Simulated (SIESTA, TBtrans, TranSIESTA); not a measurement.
# 2 layers of Cu in Ni(100), on the host's in-plane sites: electron transport, part 3 of 3

How much does the conductance of 2 layers of Cu in Ni(100), on the host's in-plane sites change when one lead's moments are turned? The current runs along the third cell vector; the first and last atoms are layers of the leads.

SIESTA 5.4.2, TranSIESTA 5.4.2 and TBtrans 5.4.2; LDA, numerical atomic orbitals (DZP), PseudoDojo norm-conserving files converted to PSML; Green functions with half-infinite leads (the session's first sound run).

So far, conductance (G₀): step 4 (transmission at zero bias, case parallel) 0.678.

## Step 6: Self-consistent junction, 0 V, case antiparallel

This step: LDA, numerical atomic orbitals (DZP), PseudoDojo norm-conserving files converted to PSML; open system by non-equilibrium Green functions (TranSIESTA 5.4.2).

System of this step: 2 layers of Cu in Ni(100), on the host's in-plane sites, antiparallel. The cell holds 14 atoms: 12 Ni and 2 Cu. Cell: a = 2.489 Å, b = 2.489 Å, c = 25.012 Å, α = 90.0°, β = 90.0°, γ = 90.0°. Regions: left electrode layer, 4 atoms (4 Ni); scattering region, 6 atoms (4 Ni and 2 Cu); right electrode layer, 4 atoms (4 Ni). The structure's axis is c.

Changed here: antiparallel.

File DEV.fdf:

```
SystemLabel DEV
NumberOfAtoms 14
NumberOfSpecies 2
%block ChemicalSpeciesLabel
  1 28 Ni
  2 29 Cu
%endblock ChemicalSpeciesLabel
LatticeConstant 1.0 Ang
%block LatticeVectors
  2.489016 0.000000 0.000000
  0.000000 2.489016 0.000000
  0.000000 0.000000 25.012412
%endblock LatticeVectors
AtomicCoordinatesFormat Ang
%block AtomicCoordinatesAndAtomicSpecies
  0.000000 0.000000 0.880000 1
  1.244508 1.244508 2.640000 1
  0.000000 0.000000 4.400000 1
  1.244508 1.244508 6.160000 1
  0.000000 0.000000 7.920000 1
  1.244508 1.244508 9.680000 1
  0.000000 0.000000 11.533103 2
  1.244508 1.244508 13.479309 2
  0.000000 0.000000 15.332412 1
  1.244508 1.244508 17.092412 1
  0.000000 0.000000 18.852412 1
  1.244508 1.244508 20.612412 1
  0.000000 0.000000 22.372412 1
  1.244508 1.244508 24.132412 1
%endblock AtomicCoordinatesAndAtomicSpecies
%block DM.InitSpin
  1 0.70
  2 0.70
  3 0.70
  4 0.70
  5 0.70
  6 0.70
  9 -0.70
  10 -0.70
  11 -0.70
  12 -0.70
  13 -0.70
  14 -0.70
%endblock DM.InitSpin
XC.Functional LDA
XC.Authors PW92
PAO.BasisSize DZP
PAO.EnergyShift 0.01 Ry
PAO.SplitNorm 0.15
Mesh.Cutoff 300 Ry
ElectronicTemperature 300 K
Spin polarized
MaxSCFIterations 200
SCF.MustConverge true
SCF.DM.Tolerance 0.002
SCF.H.Tolerance 0.03 eV
TS.SCF.DM.Tolerance 0.0001
TS.SCF.H.Tolerance 2.205e-04 Ry
SCF.Mixer.Method Pulay
SCF.Mixer.Weight 0.05
SCF.Mixer.History 10
WriteMullikenPop 1
%block kgrid.MonkhorstPack
  10 0 0 0.0
  0 10 0 0.0
  0 0 2 0.0
%endblock kgrid.MonkhorstPack
%block TS.Elecs
  Left
  Right
%endblock TS.Elecs
%block TS.Elec.Left
  HS ELEC.TSHS
  DM-init bulk
  chemical-potential Left
  semi-inf-direction -A3
  electrode-position 1
  bulk true
  Eta 0.0001 eV
  Out-of-core true
  tbt.Out-of-core false
%endblock TS.Elec.Left
%block TS.Elec.Right
  HS ELECR.TSHS
  DM-init bulk
  chemical-potential Right
  semi-inf-direction +A3
  electrode-position end -1
  bulk true
  Eta 0.0001 eV
  Out-of-core true
  tbt.Out-of-core false
%endblock TS.Elec.Right
%block TS.ChemPots
  Left
  Right
%endblock TS.ChemPots
%block TS.ChemPot.Left
  mu V/2
  contour.eq
    begin
      C-Left
      T-Left
    end
%endblock TS.ChemPot.Left
%block TS.Contour.C-Left
  part circle
  from -130.0 eV + V/2 to -10 kT + V/2
  points 40
  method g-legendre
%endblock TS.Contour.C-Left
%block TS.Contour.T-Left
  part tail
  from prev to inf
  points 10
  method g-fermi
%endblock TS.Contour.T-Left
%block TS.ChemPot.Right
  mu -V/2
  contour.eq
    begin
      C-Right
      T-Right
    end
%endblock TS.ChemPot.Right
%block TS.Contour.C-Right
  part circle
  from -130.0 eV - V/2 to -10 kT - V/2
  points 40
  method g-legendre
%endblock TS.Contour.C-Right
%block TS.Contour.T-Right
  part tail
  from prev to inf
  points 10
  method g-fermi
%endblock TS.Contour.T-Right
TS.Elecs.Neglect.Principal true
TS.Contours.Eq.Pole 2.5 eV
%block TS.Contours.nEq
  neq
%endblock TS.Contours.nEq
%block TS.Contour.nEq.neq
  part line
  from -|V|/2 - 5 kT to |V|/2 + 5 kT
  delta 0.02 eV
  method mid-rule
%endblock TS.Contour.nEq.neq
Diag.ParallelOverK true
SaveElectrostaticPotential true
DM.UseSaveDM true
SolutionMethod transiesta
TS.Voltage 0 eV
TS.SCF.dQ.Converge false
TS.Contours.nEq.Eta 0.005 eV
```

The run is started by

```sh
$ OMP_NUM_THREADS=1 mpirun -n 4 siesta DEV.fdf > antiparallel.scf0.out
```

The log of the run:

```text
[...]
initatomlists: Number of atoms, orbitals, and projectors:     14   266   252
siesta: k-grid: Number of k-points = 116
ts: Voltage                                         =    0.0000 Volts
Attempting to read DM, EDM from TSDE file... Failed...
Attempting to read DM from file... Failed...
InitMesh: MESH = 30 x 30 x 270 = 243000
[...]
iscf     Eharris(eV)        E_KS(eV)     FreeEng(eV)     dDmax    Ef(eV) dHmax(eV)
[...]
ts-scf:   19   -76384.156182   -76384.143965   -76384.143965  0.000290 -4.569721  0.008020
[...]
ts-scf:   21   -76384.143926   -76384.134823   -76384.134823  0.000308 -4.569721  0.003480
ts-q:   109.845    71.846     0.151    71.846     0.151 -0.706E-02  0.183E-04
ts-scf:   22   -76384.136131   -76384.135460   -76384.135460  0.000019 -4.569721  0.002753
[...]
SCF Convergence by DM+H criterion
max |DM_out - DM_in|         :     0.0000188043
max |H_out - H_in|      (eV) :     0.0027528760
     Q(TS) - Q(dev)          :    -0.0070598049
SCF cycle converged after 22 iterations
Total charge                  [Q]  :    126.99648    126.99646    253.99294
Excess charge                [dQ]  : -7.05980E-03
siesta:         Total =  -65041.359196
siesta:         Fermi =      -4.569721
Job completed
```

It took 9.1 min on 4 MPI ranks of Arm Neoverse V1, shared host; peak memory 0.89 GiB.

Numbers from this step:

| Quantity | Value |
| --- | --- |
| orbitals | 266 |
| excess charge of the open region | -0.00706 e |

Mulliken moment by atom:

| atom | Mulliken moment (μB) |
| --- | --- |
| Ni1 | 0.658 |
| Ni2 | 0.658 |
| Ni3 | 0.658 |
| Ni4 | 0.657 |
| Ni5 | 0.655 |
| Ni6 | 0.509 |
| Cu7 | -0.018 |
| Cu8 | 0.018 |
| Ni9 | -0.509 |
| Ni10 | -0.655 |
| Ni11 | -0.657 |
| Ni12 | -0.658 |
| Ni13 | -0.658 |
| Ni14 | -0.658 |

The open region is not held to a fixed charge; it ends 0.0071 electron under neutrality, which is small.

## Step 7: Transmission at zero bias, case antiparallel

This step: LDA, numerical atomic orbitals (DZP), PseudoDojo norm-conserving files converted to PSML; open system by non-equilibrium Green functions (TBtrans 5.4.2).

File TBT.fdf:

```
TS.Voltage 0 eV
%block TBT.k
  20 0 0 0.0
  0 20 0 0.0
  0 0 1 0.0
%endblock TBT.k
%block TBT.Contour.line
  from -1.02 eV to 1.02 eV
  delta 0.04 eV
  method mid-rule
%endblock TBT.Contour.line
TBT.T.Bulk true
TBT.DOS.Gf true
TBT.T.Eig 0
TBT.Elecs.Eta 0.0001 eV
%include DEV.fdf
```

The run is started by

```sh
$ OMP_NUM_THREADS=1 mpirun -n 4 tbtrans TBT.fdf > antiparallel.tbt0.out
```

The log of the run:

```text
[set-up: chosen lines alone; mixer, timer, moment and ruler lines and repeats of a warning are left out throughout]
                           *  WELCOME TO TBtrans  *
reinit: Reading from file TBT.fdf
reinit: System Label: DEV
tbt: Number of transport k-points = 202
tbt: Electronic temperature (reference)             =  300.0000 K
tbt: No applied bias
tbt:           >> Electrodes <<
tbt: >> Left
tbt:   Chemical shift                               =    0.000000 eV
tbt:   Electronic temperature                       =  300.000000 K
[...]
Left principal cell is perfect!
 Right principal cell is perfect!
Region (6): [A]-device
  [ 5 -- 10 ]
  [ 1 -- 4 ]
  [ 5 -- 8 ]
  [ 11 -- 14 ]
  [ 7 -- 10 ]
Region (3): [TRI] device region
tbt: [memory] sum of electrode and sparse: 5.077 MB
tbt: Estimated file size of DEV.TBT_UP.nc: 10.582 MB
[...]
Currents (ensure entire Fermi function window):
Left -> Right, V [V] / I [A]:  0.00000     V /  0.00000     A
Left -> Right, V [V] / P [W]:  0.00000     V /  0.00000     W
[...]
tbt: Estimated file size of DEV.TBT_DN.nc: 10.582 MB
[...]
Currents (ensure entire Fermi function window):
Left -> Right, V [V] / I [A]:  0.00000     V /  0.00000     A
Left -> Right, V [V] / P [W]:  0.00000     V /  0.00000     W
```

It took 4.8 min on 4 MPI ranks; peak memory 0.27 GiB.

Numbers from this step:

* transmission of spin up: 0.6496
* transmission of spin down: 0.6496
* conductance: 0.6208 G₀
* conductance per area: 7.76e14 S/m²

Each spin. Table of transmission, up = down by energy, zero at the Fermi level:

| energy (eV) | transmission, up = down |
| --- | --- |
| -1.000 | 0.403 |
| -0.920 | 0.348 |
| -0.800 | 0.431 |
| -0.720 | 0.533 |
| -0.640 | 0.555 |
| -0.600 | 0.439 |
| -0.520 | 0.309 |
| -0.440 | 0.337 |
| -0.320 | 0.384 |
| -0.240 | 0.463 |
| -0.160 | 0.578 |
| -0.120 | 0.607 |
| -0.040 | 0.563 |
| 0.000 | 0.650 |
| 0.040 | 0.648 |
| 0.160 | 0.596 |
| 0.240 | 0.613 |
| 0.320 | 0.621 |
| 0.440 | 0.719 |
| 0.520 | 0.730 |
| 0.600 | 0.730 |
| 0.720 | 0.746 |
| 0.800 | 0.748 |
| 0.920 | 0.747 |
| 1.000 | 0.778 |

The conductance is 0.621 G0, 8.5 % under that of the case parallel. Per area that is a resistance of 0.00129 Ω µm².

## Step 8: Magnetoresistance

This step: magnetoresistance from the two alignments (SIESTA post-processed).

The two alignments give the magnetoresistance, (G parallel − G antiparallel) / G antiparallel.

This step gave:

- conductance, parallel: 0.6783 G₀
- conductance, antiparallel: 0.6208 G₀
- magnetoresistance: 9.267 %

## Step 9: Outcome

```yaml
conductance_parallel: 0.678 G₀
conductance_antiparallel: 0.621 G₀
magnetoresistance: 9.27 %
```

What this shows: Turning one lead's moments takes the conductance from 0.678 to 0.621 G0, a magnetoresistance of (0.6783 − 0.6208) / 0.6208 = 9.27 %. In the case parallel the junction passes 44 % of what the lead's channels allow. Its spin polarisation (up − down)/(up + down) at the Fermi level is 5.9 %, and it runs from 5.9 to 11 % within 0.08 eV. The geometry stands as built, unrelaxed. In the case antiparallel T(E), summed over spins, doesn't run one way near the Fermi level; it lies from 1.1 to 1.3 within 0.08 eV. The transverse mesh and the energy step were not refined, so the conductance is not shown to be converged. TranSIESTA warns that the electrodes have fewer than the 20 k-points along the current that it recommends. The film keeps the host's in-plane lattice and layer stacking, a strained phase that need not be stable. Moments are collinear throughout. Of the session's 8 records, 1 is not shown: repeated electrode runs and relaxations, cycles of the same form as earlier ones, some side tests of settings, or summaries that rest on unsound runs.

[Logs are printed without paths, hosts, clocks, repeated set-up lines and the standing remarks that a program may print on its own settings, such as how far it seeks lower states.]

[Hosts, paths, dates, database ids (printed as entryN), source tags and the programs' standing remarks are cut or masked in the printed files.]

[The hand estimate by Mott's formula is printed only where it lies within 25 % of the full integral.]
